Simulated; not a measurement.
# HfO2, the end x = 0 of the polar orthorhombic (Pca2_1) HfO2-TiO2 line (96 atoms): geometry optimisation, part 2 of 2

Wanted: the relaxed structure of HfO2, the end x = 0 of the polar orthorhombic (Pca2_1) HfO2-TiO2 line (96 atoms) and its electronic structure.

Kohn-Sham DFT, PBE, PAW (set soft_2), plane waves.

The cell: 32 Hf and 64 O. The host structure and its lattice constant were typed by rule, without a check against the phase diagram. No spin–orbit coupling is included.

So far. Step 3 (Cell and atoms relaxed): The relaxation changed the energy by -13.4 meV/atom, and atoms moved by 0.047 Å r.m.s., 0.086 Å at most. Step 6 (K-mesh 2×3×3): Forces differ from those of the single point at the relaxed geometry by 0.043 meV/Å r.m.s.; the gap by -0.040 eV.

**7. Coarser k-mesh (Γ alone)**

 Besides, the k-mesh goes from 2×2×2 to 1×1×1.

input.yaml reads:

```yaml
crystal:
  lattice:
    - [10.58783, 1.0e-05, 2.0e-05]
    - [1.0e-05, 10.1384, 3.0e-05]
    - [2.0e-05, 4.0e-05, 10.20251]
  atoms:
    [... the 96 atom lines of step 5 ...]
kpoints:
  mp_grid: { grid: [1, 1, 1] }
hamiltonian:
  xc: pbe
scf:
  occupations: { method: fermi_dirac, width: 0.025 }
output:
  forces: true
  stress: true
  populations: true
  dos:
    method: { smearing: { sigma: 0.08 } }
    de: 0.05
    projected: { site_lists: { Hf: [Hf], O: [O] } }
  eigenvalues: true
```

Command:

```bash
$ dft run input.yaml --threads 10 --pin off --max-ram 102400MiB --backend cuda --events-out ev --progress --plain --runs-dir out
```

Wall time 3.1 s (1 × NVIDIA H100 80GB HBM3 with 10 threads of AMD EPYC 7R13 (Zen 3), shared host); peak memory 1.2 GiB.

That memory is the host's; the program planned up to 4.6 GiB on the GPU.

Geometry and reference: those of the single point at the relaxed geometry.

Forces differ from those of the single point at the relaxed geometry by 9.0 meV/Å r.m.s.; the energy by +4.6 meV/atom, the pressure by +0.058 GPa and the gap by +0.065 eV.

**8. Functional HSE06**

HSE06 mixes in a quarter of exact exchange at short range, which counters self-interaction, at a higher cost.

This step: Kohn-Sham DFT, HSE06, PAW (set soft_2), plane waves.

Edit input.yaml of step 7 so:

```diff
@@ -10,3 +10,3 @@
 hamiltonian:
-  xc: pbe
+  xc: hse06
 scf:
```

The job ended after 42 s (1 × NVIDIA H100 80GB HBM3 with 10 threads; peak memory 5.3 GiB).

That memory is the host's; the program planned up to 5.8 GiB on the GPU.

The program notes that the exchange threshold is loose for the stress and the SCF threshold is loose for the stress.

Geometry and reference: those of the coarser k-mesh.

Forces differ from the reference by 51 meV/Å r.m.s.; the pressure by -5.8 GPa and the gap by +1.7 eV.

The run gave:

```
free energy                                      : -539576.2753 eV
free energy per atom                             : -5620.5862 eV/atom
SCF cycles                                       : 23
pressure                                         : -5.726 GPa
r.m.s. force component                           : 0.05285 eV/Å
longest force                                    : 0.1115 eV/Å
Fermi energy                                     : 16.44 eV
gap (highest filled to lowest empty level) : 6.137 eV
spilling of the projection                       : 0.002844
```

Length of the force by element and coordination:

```csv
element,coordination,atoms,mean length of the force (eV/Å),spread,least,most
Hf,all,32,0.106,9.0e-4,0.104,0.108
O,all,64,0.0758,0.0349,0.0396,0.112
O,3,32,0.0408,7.0e-4,0.0396,0.0423
O,4,32,0.111,4.0e-4,0.110,0.112
```

Löwdin charges by element and coordination (they lack the spilled electrons, 0.036 e an atom on average):

```
element  coordination  atoms  mean charge (e)  spread   least    most
     Hf           all     32             1.59       0    1.59    1.59
      O           all     64           -0.743       0  -0.743  -0.743
      O             3     32           -0.743       0  -0.743  -0.743
      O             4     32           -0.743       0  -0.743  -0.743
```

States in the cell by windows of 1 eV, zero at the Fermi level; the larger projections on atomic orbitals stand beside the total:

```
from (eV)  to (eV)  total   O p  Hf d   Hf f
      -18      -17    0.0   0.0   0.0    0.0
      -17      -16  397.5   0.8   0.2  395.9
      -16      -15   50.4   0.1   0.1   50.0
      -15       -9    0.0   0.0   0.0    0.0
       -9       -8   25.6  18.4   5.2    0.0
       -8       -7   79.8  57.6  18.6    0.1
       -7       -6   61.8  48.3   9.2    0.2
       -6       -5   69.1  58.9   7.2    0.2
       -5       -4   80.5  71.1   6.9    0.2
       -4       -3   67.0  62.8   2.7    0.1
       -3       -2    0.3   0.3   0.0    0.0
       -2        2    0.0   0.0   0.0    0.0
        2        3    0.4   0.0   0.4    0.0
        3        4   55.4   4.3  48.5    0.0
        4        5   70.6   8.0  55.5    0.0
```

Between -26 and -18 eV lie 128 more states.

The stored curve holds about 960 of the 1216 electrons; the rest, give or take the few that broadening carries across the Fermi level, lie in deeper levels below its range.

The levels nearest the highest filled one (over half full), pooled over k-points and spins:

| level less the highest filled one (eV) | occupation |
| --- | --- |
| -0.263 | 2 |
| -0.186 | 2 |
| -0.175 | 2 |
| -0.143 | 2 |
| -0.0641 | 2 |
| 0 | 2 |
| 6.14 | 0 |
| 6.14 | 0 |
| 6.16 | 0 |
| 6.24 | 0 |
| 6.24 | 0 |
| 6.28 | 0 |

**9. Functional r2SCAN (500 eV)**

The meta-GGA r2SCAN uses the kinetic energy density as well as the density and its gradient. Besides, the cutoff goes from 420 to 500 eV.

This step: Kohn-Sham DFT, r2SCAN, PAW (set soft_2), plane waves.

Edit input.yaml of step 8 so:

```diff
@@ -8,5 +8,5 @@
 kpoints:
-  mp_grid: { grid: [1, 1, 1] }
+  mp_grid: { grid: [2, 2, 2] }
 hamiltonian:
-  xc: hse06
+  xc: r2scan
 scf:
```

It took 9.9 s on 1 × NVIDIA H100 80GB HBM3 with 10 threads; peak memory 4.4 GiB; 34 s of CPU time.

That memory is the host's; the program planned up to 40 GiB on the GPU.

Geometry and reference: those of the single point at the relaxed geometry.

Forces differ from those of the single point at the relaxed geometry by 28 meV/Å r.m.s.; the pressure by -5.7 GPa and the gap by +0.51 eV.

**10. Functional PBEsol**

PBEsol restores the gradient expansion of exchange for slowly varying densities and usually gives shorter bonds in solids than PBE.

This step: Kohn-Sham DFT, PBEsol, PAW (set soft_2), plane waves.

Edit input.yaml of step 9 so:

```diff
@@ -10,3 +10,3 @@
 hamiltonian:
-  xc: r2scan
+  xc: pbesol
 scf:
```

The job ended after 6.5 s (1 × NVIDIA H100 80GB HBM3 with 10 threads; peak memory 3.7 GiB).

That memory is the host's; the program planned up to 37.7 GiB on the GPU.

Geometry and reference: those of the single point at the relaxed geometry.

Forces differ from those of the single point at the relaxed geometry by 29 meV/Å r.m.s.; the pressure by -7.5 GPa and the gap by -0.10 eV.

**11. What each setting buys**

Differences are against the single point at the relaxed geometry (Kohn-Sham DFT, PBE, PAW (set soft_2), plane waves), whose r.m.s. force component is 7.6e-4 eV/Å. Energies are set beside the reference only for runs with its functional, potentials and electron count. Times are for 1 × NVIDIA H100 80GB HBM3 with 10 threads of AMD EPYC 7R13 (Zen 3), shared host. The reference's time includes grids, which some other runs skip.

```csv
run,"Δ force, r.m.s. (meV/Å)",Δ energy (meV/atom),Δ pressure (GPa),Δ gap (eV),cycles,time,host memory (GiB),planned on the GPU (GiB)
reference,-,-,-,-,9,7.1 s,3.7,38
k-mesh 2×3×3,0.043,-0.025,2.0e-4,-0.0398,9,9.4 s,4.4,56
coarser k-mesh (Γ alone),9.02,4.57,0.0583,0.0653,9,3.1 s,1.2,4.6
functional r2SCAN (500 eV),27.8,-,-5.73,0.513,9,9.9 s,4.4,40
functional PBEsol,28.9,-,-7.48,-0.100,9,6.5 s,3.7,38
```

**12. What came out**

```yaml
energy_change_in_the_relaxation: -13.4 meV/atom
r_m_s_displacement: 0.047 Å
largest_displacement: 0.086 Å
free_energy_per_atom: -5620.5332 eV/atom
density: 10.21 g/cm³
pressure: 0.003452 GPa
r_m_s_force_component: 0.00076 eV/Å
spacing_of_highest_filled_and_lowest_empty_level: 4.408 eV
wall_time_of_the_8_dft_runs: 1.7 min
```

In words: Relaxation lowers the energy by 13.4 meV/atom and moves atoms by 0.047 Å r.m.s.; the r.m.s. force component goes from 0.46 to 7.6e-4 eV/Å. Displacements are taken in the final cell, so they leave out its strain. By the final cutoffs no bond was broken or made. The cell grew by 1.3 % in volume. First to last step the energy falls by 1.287 eV, across changes of basis; the largest move, 0.09 Å, is that of O92. Judged within 0.08 Å, the space group went from P1 to Pca2_1. The O-Hf bonds go from 2.157 Å (spread 0.083) to 2.166 Å (spread 0.074). With the cutoffs above, all Hf atoms have 7 and 50 % of O atoms have 3 and as many 4 bonded neighbours. Filled and empty levels are parted by 4.41 eV (on the run's k-points); a semilocal functional tends to put such gaps too low.

Among the changes of functional, dispersion, potentials or spin set against this reference, functional PBEsol moves the forces most, by 29 meV/Å r.m.s.

[Logs are printed without paths, hosts, clocks, repeated set-up lines and the standing remarks that a program may print on its own settings, such as how far it seeks lower states.]

[Hosts, paths, dates, database ids (printed as entryN), source tags and the programs' standing remarks are cut or masked in the printed files.]
